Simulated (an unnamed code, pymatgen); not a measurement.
# What cell gives these lines?

A single-phase powder gives the lines below with neutrons of λ = 2.0775 Å. It contains Cr and Mg. Its calculated density is 3.61 g/cm³.

Calculated pattern (pymatgen): kinematic powder neutron diffraction, constant wavelength, bound coherent scattering lengths of natural elements, Lorentz factor 1/(sin² θ cos θ), nuclear scattering alone, isotropic B of 0.33 Å² (Cr) and 0.36 Å² (Mg). Listed are lines of intensity 2 or more between 10° and 150°.

2θ in degrees (relative intensity): 36.987 (3.6), 53.306 (100), 78.751 (28), 90.353 (3.5), 101.969 (89), 127.578 (46), 144.201 (5.2)

**Task.** Index the lines, give the cell and say what the absences tell of the space group.

Take 1/d² = (2 sin θ/λ)² for each line. The values are whole multiples N of one number, 0.093248 Å⁻², so the metric is cubic with N = h² + k² + l².

```
 2θ (°)  1/d² (Å⁻²)  N       hkl  a = d√N (Å)
 36.987     0.09325  1       100       3.2748
 53.306     0.18650  2       110       3.2748
 78.751     0.37300  4       200       3.2747
 90.353     0.46625  5       210       3.2747
101.969     0.55949  6       211       3.2748
127.578     0.74599  8       220       3.2748
144.201     0.83924  9  221, 300       3.2748
```

Cell: a = 3.2748 Å; volume 35.1 Å³.

In the true structure no condition holds for general hkl: the lattice is primitive. The space group sets no further condition on zones or rows. Absences alone leave P23, Pm-3, P432, P-43m and Pm-3m; intensities must choose among them.

The cell's mass is ρV/1.6605 = 76 u, which 1 × MgCr (76.30 u each) matches.

The structure behind the pattern is MgCr in Pm-3m (no. 221):

```
site  atom    x    y    z
  1b    Cr  1/2  1/2  1/2
  1a    Mg    0    0    0
```

A made-up structure: cell and coordinates come from a PBEsol relaxation of a made-up starting structure.

Run times and hardware (MgCr), all on 4 threads of Intel Xeon 6975P-C (Granite Rapids), shared host:

| program | run | level | atoms | k-mesh | cutoff | wall time |
| --- | --- | --- | --- | --- | --- | --- |
| pymatgen | neutron powder pattern | – | – | – | – | 1.1 s |
| unnamed code | cell relaxation | PBEsol, spin-polarised | 2 | 8×8×8 | 420 eV | 2.6 s |

[Logs are printed without paths, hosts, clocks, repeated set-up lines and the standing remarks that a program may print on its own settings, such as how far it seeks lower states.]

[A formula made up here can match a known compound.]
